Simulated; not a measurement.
# Molecular dynamics of amorphous polyisobutylene (as short chains C10H22) at 400 K (64 atoms), part 2 of 2

How do the atoms of amorphous polyisobutylene (as short chains C10H22) at 400 K (64 atoms) move, and what local order do they keep?

Kohn-Sham DFT, PBE+D4, PAW (set soft_2), plane waves.

The cell: 20 C and 44 H. The network of contacts between molecules at the start is that of the classical potential that made the cell. The density was typed from a rule of thumb and may lie off the real one at this temperature. The Brillouin zone is sampled at Γ only, in a cell whose shortest periodic width is 8 Å.

So far. Step 2 (Dynamics at 400 K): Over the second half of 400 fs the temperature averages 352 K with swings of 28 K r.m.s. The conserved energy stays within 0.22 meV/atom, peak to peak. From first frame to last H has the largest mean square displacement, 1.9 Å² at the end; the farthest move is 3.35 Å. The run spans 0.40 ps, too short for its means to be equilibrium values.

**4. Single point at the last frame**

The last frame is solved once more, with the analyses that the dynamics left out.

Input file input.yaml:

```yaml
crystal:
  lattice:
    - [8.31826, 0.0, 0.0]
    - [0.0, 8.31826, 0.0]
    - [0.0, 0.0, 8.31826]
  atoms:
    - { symbol: C, position: [0.48906, 0.24561, 0.05282] }
    - { symbol: C, position: [0.58608, 0.2924, 0.19718] }
    - { symbol: C, position: [0.54154, 0.21151, 0.36686] }
    - { symbol: C, position: [0.66929, 0.26886, 0.49411] }
    [... 54 atom lines left out ...]
    - { symbol: H, position: [0.68691, 0.79758, 0.11918] }
    - { symbol: H, position: [0.5451, 0.85147, 0.96155] }
    - { symbol: H, position: [0.5622, 0.64183, 0.02181] }
    - { symbol: H, position: [0.69232, 0.77258, 0.5889] }
    - { symbol: H, position: [0.55236, 0.83738, 0.72244] }
    - { symbol: H, position: [0.56724, 0.63202, 0.69926] }
kpoints:
  mp_grid: { grid: [1, 1, 1] }
hamiltonian:
  xc: pbe
  dispersion: d4
scf:
  occupations: { method: fermi_dirac, width: 0.05 }
output:
  forces: true
  stress: true
  populations: true
  dos:
    method: { smearing: { sigma: 0.1 } }
    de: 0.1
    projected: { site_lists: { C: [C], H: [H] } }
  eigenvalues: true
  write_density: true
  write_potential: true
  volumetric_format: npy
```

Started as:

```bash
$ dft run input.yaml --threads 4 --pin off --max-ram 8192MiB --backend cpu --events-out ev --progress --plain --runs-dir out
```

Numbers of over 12 decimals in the logs are rounded to 6 here.

Log:

```text
[...]
Crystal: 64 atoms, lattice volume = 575.569 Å³
Basis set: ecut = 420 eV, 11123 PW (Γ), exchange–correlation on 120×120×120 points (8 copies of the dense FFT grid, shifted against one another)
Bands: 126, of which v1, the nominal top of the filled ones, is band 62 counted from 1 (61 counted from 0)
Symmetry: 1 space group operations
[...]
k-points: 1
[...]
SCF iter   1: F=—  HF=-5728.470792 eV  |F-HF|=—  |Δ(HF+E_count)|=         —  Δρ=4.20e-3  dr2=1.05e-1  ethr=1.77e-3  ⟨swp⟩=6.0  Hψ=597  notcnv=0  defer=19
[...]
SCF iter   8: F=-5728.474665 eV  HF=-5728.474665 eV  |F-HF|=1.48e-9  |Δ(HF+E_count)|=   1.47e-8  Δρ=1.81e-6  dr2=2.14e-8  ethr=8.06e-11  ⟨swp⟩=19.0  Hψ=1107  notcnv=0
SCF 1 converged in 8 iterations: F = -5728.474665 eV  dr2 = 2.14e-8
[...]
WARN: The input density's exchange-correlation potential varies sharply where the density is thin. Do not read a vacuum level from v_tot or v_xc, or from such a field of the output density. On a cell that repeats whose density bears no net charge and no dipole along the vacuum's axis use v_es (v_loc + v_h of the components); [...]
SCF converged after 8 iterations
Free energy (F): -5728.474665 eV
[...]
Internal energy: -5728.474665 eV  (E = F + TS)
E sigma→0 (E₀):  -5728.474665 eV
Fermi energy:    0.901233 eV
[...]
--- Forces (eV/Å), atoms counted from 1 ---
  atom   1  C     -0.72536797    -1.32795637    -1.89580344
  atom   2  C     -0.09908209    -0.43585333     0.66501822
  atom   3  C      0.46862568     0.95314474    -0.32094975
  atom   4  C      0.42083120     0.73374230    -0.18606203
  atom   5  C      0.87106169    -1.66214592     0.83119374
  atom   6  C     -1.85687726     0.98979310    -1.00520513
  atom   7  C      1.56542760     0.21794226    -0.59284963
  atom   8  C      0.89534440    -0.52702831     0.22876362
  atom   9  C     -0.91376741    -0.42386023    -0.53307783
  atom  10  C      0.13239829     0.47991921     0.36687009
  atom  11  H      0.29195270     0.16647354     0.16409524
  atom  12  H     -0.16630818     0.07065213     0.89769291
  atom  13  H     -0.02126550     0.69742917     0.59483008
  atom  14  H      0.68662406    -0.24411357     0.27973966
[...]
atom  63  H     -1.14294051     1.12864930     0.17736358
  atom  64  H     -0.40867548    -0.67695831    -0.43682404
  max |Σ_I F_I| component: 6.43e-5 eV/Å
--- Stress (GPa, compression-positive) ---
        0.346466      -0.017247       0.326143
       -0.017247      -2.309212       0.577161
        0.326143       0.577161      -4.503468
  P = ⅓ Tr σ = -2.1554 GPa (-21.554 kbar)
--- Band table (eV) ---
[...]
--- Löwdin populations: 64 sites ---
  site symbol       q [e]
     0      C      4.4320
     1      C      4.2817
     2      C      3.9109
[...]
63      H      0.8165
  spilling = 0.010922 (of n_electrons = 124.000000)
```

Elapsed: 4.5 s, on 4 threads of Arm Neoverse V1, shared host; peak memory 0.54 GiB.

The program notes that the exchange-correlation potential is rough where the density is thin.

Read from the output:

| Item | Value |
| --- | --- |
| free energy | -5728.4747 eV |
| free energy per atom | -89.5074 eV/atom |
| SCF cycles | 8 |
| pressure | -2.155 GPa |
| r.m.s. force component | 0.8559 eV/Å |
| longest force | 3.679 eV/Å |
| Fermi energy | 0.9012 eV |
| gap (highest filled to lowest empty level) | 5.144 eV |
| spilling of the projection | 0.01092 |

Length of the force by element:

```
element  coordination  atoms  mean length of the force (eV/Å)  spread  least  most
      C           all     20                             1.91   0.835  0.618  3.68
      H           all     44                            0.943   0.577  0.179  3.57
```

Löwdin charges by element (they lack the spilled electrons, 0.021 e an atom on average):

```
element  coordination  atoms  mean charge (e)  spread   least   most
      C           all     20           -0.308   0.209  -0.472  0.092
      H           all     44            0.171   0.012   0.146  0.201
```

States in the cell by windows of 1 eV, zero at the Fermi level; the larger projections on atomic orbitals stand beside the total:

```
from (eV)  to (eV)  total   C p  H s  C s
      -18      -17    0.5   0.0  0.1  0.3
      -17      -16    5.3   0.6  1.0  3.6
      -16      -15    2.2   0.3  0.4  1.4
      -15      -14    4.0   0.5  1.1  2.3
      -14      -13    7.9   1.4  2.6  3.8
      -13      -12    8.1   1.4  2.6  4.0
      -12      -11    4.0   0.9  1.3  1.7
      -11      -10    0.0   0.0  0.0  0.0
      -10       -9    6.2   2.9  1.5  1.7
       -9       -8    1.8   0.9  0.5  0.4
       -8       -7   14.1   9.8  3.7  0.3
       -7       -6   14.3   9.8  4.2  0.2
       -6       -5   19.1  12.1  6.6  0.2
       -5       -4   20.6  13.3  7.0  0.2
       -4       -3   13.9  10.1  3.6  0.2
       -3       -2    2.1   1.7  0.4  0.0
       -2        2    0.0   0.0  0.0  0.0
        2        3    2.0   0.1  0.9  0.6
        3        4    5.1   0.8  1.9  0.6
        4        5   12.2   2.3  4.2  1.4
```

The levels nearest the highest filled one (over half full), pooled over k-points and spins:

```
level less the highest filled one (eV)  occupation
                                 -1.10           2
                                -0.982           2
                                -0.850           2
                                -0.843           2
                                -0.531           2
                                     0           2
                                  5.14           0
                                  6.15           0
                                  6.38           0
                                  6.58           0
                                  6.78           0
                                  6.98           0
```

Electrostatic potential energy in the ac plane at fractional y = 0.837, with atoms of C and H within 0.2 Å of it. With pseudopotentials it is smooth inside the atoms' cores, unlike the true potential.

Ten even steps from '_' (-44 eV) to '@' (4 eV), each cell a mean:
```
@@%%==..--##%%@@@@@@@@%%..--**##%%@@@@@@@@@@@@
@@##..____==--%%@@@@@@%%++**%%%%@@@@%%%%%%@@@@
%%##::__..==::##@@@@@@@@@@@@@@@@%%%%##++**%%@@
******++##%%%%@@@@@@@@@@@@@@@@@@%%%%##++**%%%%
--++##@@@@@@@@@@@@@@@@@@%%%%@@@@@@%%%%%%%%%%##
++**%%@@@@@@@@@@@@@@@@%%--==%%%%@@@@@@@@@@@@%%
##**%%@@@@@@@@@@@@@@@@%%::::##%%@@@@@@@@@@@@%%
::__--##%%@@@@@@@@@@@@@@%%%%%%%%@@@@@@@@@@@@%%
____..++--**@@@@@@@@@@@@@@@@@@@@@@@@@@@@@@@@**
..__::**--##@@@@@@@@@@@@@@@@@@@@@@@@@@@@@@@@##
##**##%%%%@@@@@@@@@@@@@@@@@@@@@@@@@@@@@@@@@@%%
@@@@@@@@@@@@@@@@@@@@@@@@@@@@@@@@@@@@@@@@@@@@@@
@@@@@@@@@@@@@@@@@@@@@@@@@@@@@@@@@@@@@@@@@@@@@@
@@@@@@@@@@@@@@@@@@@@@@@@@@@@@@@@@@@@@@@@@@@@@@
@@@@@@@@@@@@@@@@@@@@@@@@@@@@@@@@@@@@@@@@@@@@@@
@@@@@@@@@@@@@@@@@@@@@@@@@@@@@@@@@@@@@@@@@@@@@@
@@@@@@@@@@@@@@@@@@@@@@@@@@@@@@@@@@@@@@@@@@@@@@
@@@@@@@@%%##@@@@@@@@@@@@@@@@@@@@@@@@@@@@@@@@@@
++%%####--..%%@@@@@@@@@@@@@@@@@@@@@@@@@@@@%%++
::++..::--==%%@@@@@@@@@@@@@@@@##**@@@@@@@@%%::
**--____++%%@@@@@@@@@@@@@@@@%%##**@@@@@@@@@@##
%%++..::##@@@@@@@@@@@@@@@@%%##%%%%@@@@@@@@@@@@
@@%%##**%%@@@@@@@@@@@@@@##**++**%%@@@@@@@@@@@@
```
Columns run along a (8.3 Å; values clipped at the 3rd and 97th percentile), rows up along c (8.3 Å). Atoms in or near the plane, at fractional coordinates: C at (0.14, 0.92), C at (0.05, 0.61), H at (0.99, 0.15), H at (0.21, 0.17), H at (0.26, 0.90), H at (0.19, 0.60), H at (0.55, 0.96), H at (0.55, 0.72).

Valence density in the ac plane at fractional y = 0.837, with atoms of C and H within 0.2 Å of it. It is the smooth field of the valence electrons, not physical close to the nuclei.

Values in e/Å³, 12 rows by 16 columns, each cell a mean:
```
0.3 1.1 1.7 1.4 0.8 0.2 0.0 0.1 0.9 1.3 0.7 0.4 0.4 0.4 0.3 0.1
0.7 1.3 1.4 1.3 0.9 0.2 0.0 0.0 0.1 0.2 0.2 0.4 1.0 1.2 0.7 0.5
1.0 0.8 0.3 0.2 0.1 0.0 0.0 0.1 0.4 0.6 0.4 0.3 0.5 0.5 0.4 0.6
1.2 1.0 0.4 0.1 0.0 0.0 0.0 0.1 0.8 1.3 0.6 0.3 0.1 0.1 0.1 0.4
1.6 1.7 1.3 0.8 0.1 0.0 0.0 0.0 0.1 0.2 0.4 0.3 0.1 0.0 0.1 0.6
1.0 0.8 0.5 0.3 0.1 0.0 0.0 0.0 0.0 0.1 0.1 0.1 0.0 0.0 0.1 0.4
0.2 0.1 0.0 0.0 0.0 0.0 0.0 0.0 0.0 0.0 0.0 0.0 0.0 0.0 0.0 0.1
0.0 0.0 0.0 0.0 0.0 0.0 0.0 0.0 0.0 0.0 0.0 0.0 0.0 0.0 0.0 0.0
0.1 0.1 0.1 0.1 0.0 0.0 0.0 0.0 0.0 0.0 0.0 0.0 0.0 0.0 0.0 0.0
0.7 0.5 0.8 1.1 0.3 0.0 0.0 0.0 0.0 0.0 0.1 0.1 0.0 0.0 0.1 0.4
1.3 1.6 1.7 1.1 0.3 0.0 0.0 0.0 0.1 0.2 0.6 0.6 0.1 0.0 0.1 0.6
0.4 1.1 1.3 0.5 0.1 0.0 0.0 0.1 0.5 0.9 0.9 0.5 0.1 0.1 0.1 0.1
```
Columns run along a (8.3 Å), rows up along c (8.3 Å). Atoms in or near the plane, at fractional coordinates: C at (0.14, 0.92), C at (0.05, 0.61), H at (0.99, 0.15), H at (0.21, 0.17), H at (0.26, 0.90), H at (0.19, 0.60), H at (0.55, 0.96), H at (0.55, 0.72).

Mean Löwdin charges: C -0.31, H +0.17 e (they miss 1.1 % of the electrons, so they add up to more than the cell's charge). The largest share in the top eV of filled states is C p (75 % of the projected weight), and in the lowest eV of empty states H s (56 % of the projected weight).

Local excerpt of 15 atoms (numbers count through the whole input) about C37, picked at random; x, y, z are measured from there.

```
atom      x      y      z  distance (Å)  bonds  Löwdin charge (e)     Fx     Fy  Fz (eV/Å)
 C37   0.00   0.00   0.00          0.00      4              -0.47  -2.49  -0.10      -0.32
 H53   1.00  -0.05   0.19          1.02      1               0.20   3.51   0.67      -0.06
 H51  -0.39   0.73   0.77          1.13      1               0.16  -0.18  -0.63      -0.65
 H52  -0.23   0.32  -1.06          1.13      1               0.16   0.24   0.05       1.26
 C35  -0.37  -1.51   0.17          1.57      4               0.09  -0.36   1.87      -0.51
 C38  -1.85  -1.47   0.72          2.47      4              -0.28   0.73  -1.95      -0.36
 C36  -0.14  -2.12  -1.30          2.49      4              -0.44   0.17   0.29       1.46
 C34   0.63  -2.20   1.21          2.59      4              -0.28  -3.58  -0.34       0.80
 H55  -2.49  -0.71   0.22          2.60      1               0.16   0.32  -0.33      -0.44
 H50  -0.52  -1.47  -2.14          2.65      1               0.17   0.10  -0.48       0.77
 H54  -1.79  -1.04   1.74          2.70      1               0.16   0.02  -0.56      -0.25
 H46   1.63  -1.91   1.05          2.73      1               0.19   1.64   0.20      -0.89
 H26   1.25   2.39  -0.62          2.77      1               0.18  -0.70  -0.50       0.16
 H48   0.98  -2.24  -1.43          2.84      1               0.16  -1.20  -0.12      -0.01
 H43   0.25  -0.67   2.77          2.87      1               0.16   0.29  -0.79      -0.21
```

The column of bonds counts only the pairs H-C within 1.34 Å, C-C within 1.85 Å; other neighbours, such as metal atoms beside each other in a compound, aren't counted, and periodic images can show an atom twice.

**5. Other settings**

Changed here: scf.algorithm = "density_mixing" and scf.mixing.preconditioner = "local_kerker".

input.yaml, the sections that differ from step 4:

```yaml
scf:
  occupations: { method: fermi_dirac, width: 0.05 }
  mixing: { preconditioner: local_kerker }
  algorithm: density_mixing
output:
  forces: true
  stress: true
  populations: intrinsic
  dos:
    method: { smearing: { sigma: 0.08 } }
    de: 0.1
    projected: { site_lists: { C: [C], H: [H] } }
  eigenvalues: true
# crystal, kpoints, hamiltonian: as in step 4
```

Log:

```text
[...]
Crystal: 64 atoms, lattice volume = 575.569 Å³
Basis set: ecut = 420 eV, 11123 PW (Γ), exchange–correlation on 120×120×120 points (8 copies of the dense FFT grid, shifted against one another)
Bands: 126, of which v1, the nominal top of the filled ones, is band 62 counted from 1 (61 counted from 0)
Symmetry: 1 space group operations
[...]
k-points: 1
[...]
SCF iter   1: F=—  HF=-5728.470792 eV  |F-HF|=—  |Δ(HF+E_count)|=         —  Δρ=4.20e-3  dr2=1.05e-1  ethr=1.77e-3  ⟨swp⟩=6.0  Hψ=597  notcnv=0  defer=19
SCF iter   2: F=—  HF=-5728.470985 eV  |F-HF|=—  |Δ(HF+E_count)|=   1.94e-4  Δρ=2.01e-3  dr2=2.84e-2  ethr=8.49e-5  ⟨swp⟩=3.0  Hψ=214  notcnv=0  defer=57
[...]
SCF iter   7: F=—  HF=-5728.474665 eV  |F-HF|=—  |Δ(HF+E_count)|=   1.94e-6  Δρ=7.29e-6  dr2=5.10e-7  ethr=4.59e-9  ⟨swp⟩=2.0  Hψ=130  notcnv=0  defer=57
SCF iter   8: F=-5728.474665 eV  HF=-5728.474665 eV  |F-HF|=5.99e-8  |Δ(HF+E_count)|=   1.44e-7  Δρ=3.20e-6  dr2=8.91e-8  ethr=8.06e-11  ⟨swp⟩=15.0  Hψ=848  notcnv=0
SCF 1 converged in 8 iterations: F = -5728.474665 eV  dr2 = 8.91e-8
[...]
SCF converged after 8 iterations
Free energy (F): -5728.474665 eV
[...]
Internal energy: -5728.474665 eV  (E = F + TS)
E sigma→0 (E₀):  -5728.474665 eV
Fermi energy:    0.901285 eV
[...]
Σ components = -5728.474665   (vs F -5728.474665, Δ=0.00e0)
--- Forces (eV/Å), atoms counted from 1 ---
  atom   1  C     -0.72538129    -1.32796994    -1.89582211
  atom   2  C     -0.09904426    -0.43582508     0.66500705
  atom   3  C      0.46863191     0.95316442    -0.32095211
  atom   4  C      0.42084043     0.73375575    -0.18604851
[...]
atom  64  H     -0.40870909    -0.67702629    -0.43680855
  max |Σ_I F_I| component: 7.07e-5 eV/Å
--- Stress (GPa, compression-positive) ---
        0.346553      -0.017241       0.326164
       -0.017241      -2.309149       0.577159
        0.326164       0.577159      -4.503408
  P = ⅓ Tr σ = -2.1553 GPa (-21.553 kbar)
--- Band table (eV) ---
[...]
--- intrinsic populations: 64 sites ---
  site symbol       q [e]
     0      C      4.4853
     1      C      4.3276
     2      C      3.9383
[...]
63      H      0.8281
  spilling = -0.000000 (of n_electrons = 124.000000)
```

It took 4.3 s on 4 threads; peak memory 0.55 GiB.

Geometry and reference: those of the single point at the last frame.

Forces differ from those of the single point at the last frame by 0.026 meV/Å r.m.s., 0.003 % of their size.

**6. Results**

```
mean temperature, second half                                : 352 K
temperature swing, second half                               : 27.76 K
slope of the conserved energy against time, by least squares : -0.2153 meV/atom/ps
free energy per atom                                         : -89.5074 eV/atom
pressure                                                     : -2.155 GPa
r.m.s. force component                                       : 0.8559 eV/Å
gap (highest filled to lowest empty level)             : 5.144 eV
wall time of the 3 DFT runs                                  : 35 min
```

What this shows: Over the second half of 400 fs the temperature averages 352 K with swings of 28 K r.m.s. The conserved energy stays within 0.22 meV/atom, peak to peak. The run spans 0.40 ps, too short for its means to be equilibrium values. With the cutoffs above, all C atoms have 4 and all H atoms have 1 bonded neighbour. Between filled and empty levels lie 5.14 eV (at Γ alone); a semilocal functional tends to put such gaps too low. In a disordered cell it changes from sample to sample, and tail or defect levels can set it.

What to keep in mind: The network of contacts between molecules at the start is that of the classical potential that made the cell; DFT moved the atoms only locally, and no bond changed. The stress is far from hydrostatic: its diagonal is 0.3, -2.3, -4.5 GPa, compression counted positive. The pressure of -2.2 GPa is that of one thermal frame at a volume set beforehand, without the kinetic term and with the strain of bonds inside molecules.

[Logs are printed without paths, hosts, clocks, repeated set-up lines and the standing remarks that a program may print on its own settings, such as how far it seeks lower states.]

[Hosts, paths, dates, database ids (printed as entryN), source tags and the programs' standing remarks are cut or masked in the printed files.]
